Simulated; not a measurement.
Records of electronic-structure calculations.

```cif
data_pd
_symmetry_space_group_name_H-M 'P 1'
_symmetry_Int_Tables_number 1
_cell_length_a 2.6436
_cell_length_b 2.6436
_cell_length_c 32.7836
_cell_angle_alpha 90.000
_cell_angle_beta 90.000
_cell_angle_gamma 120.000
_cell_volume 198.42
loop_
_atom_site_label
_atom_site_type_symbol
_atom_site_fract_x
_atom_site_fract_y
_atom_site_fract_z
_atom_site_occupancy
Pd1 Pd 0.00000 0.00000 0.16687 1
Pd2 Pd 0.33333 0.66667 0.23627 1
Pd3 Pd 0.66667 0.33333 0.30568 1
_calc_subject 'λ, α²F and ρ(T) of Pd(111) film of 3 layers'
_calc_method 'DFT LDA, scalar-relativistic, plane waves, PAW'
_calc_program 'unnamed code'
_calc_settings_of_one_run 'cutoff 420 eV, 12×12×1 k-mesh, Methfessel-Paxton occupations, smearing width 0.2 eV, 24×24×1 scattering mesh, 3×3×1 q-mesh'
_calc_cost '7 runs, 16 min in all on 4 threads of Arm Neoverse V1, shared host (the runs of this entry)'
_calc_notes 'Values taken over the cell’s volume include its vacuum. The program’s warnings: symmetry narrowed by fft grid. The resistivity is not converged: the component that moves most changes by 17 % between the two finest meshes at 300 K. The structure is a hand-built model. In the run quoted no mode is imaginary at the wavevectors of the 3×3×1 mesh; another run of the session found or stopped at an imaginary mode. A coarser run stopped at an imaginary mode, so the soft modes hang on the meshes. Only scattering by harmonic phonons counts; impurities, grain boundaries and thermal expansion are left out. The structure was built by hand as an ordered model, and its stability against other phases was not tested.'
_calc_run 'LDA, q 3×3×1, k 12×12×1, scattering 24×24×1'
_calc_coupling_constant_lambda '0.285'
_calc_log_mean_phonon_energy_omega_log '12.9 meV'
_calc_states_at_the_fermi_level '2.09 states/eV/spin/cell'
_calc_sheet_resistance_at_300_k '91.9 Ω per square'
_calc_change_between_its_two_finest_scattering_meshes 'λ 19 %, resistivity at 300 K 17 %'
_calc_time_of_that_run '7.6 min'
```

[Logs are printed without paths, hosts, clocks, repeated set-up lines and the standing remarks that a program may print on its own settings, such as how far it seeks lower states.]

[Hosts, paths, dates, database ids (printed as entryN), source tags and the programs' standing remarks are cut or masked in the printed files.]
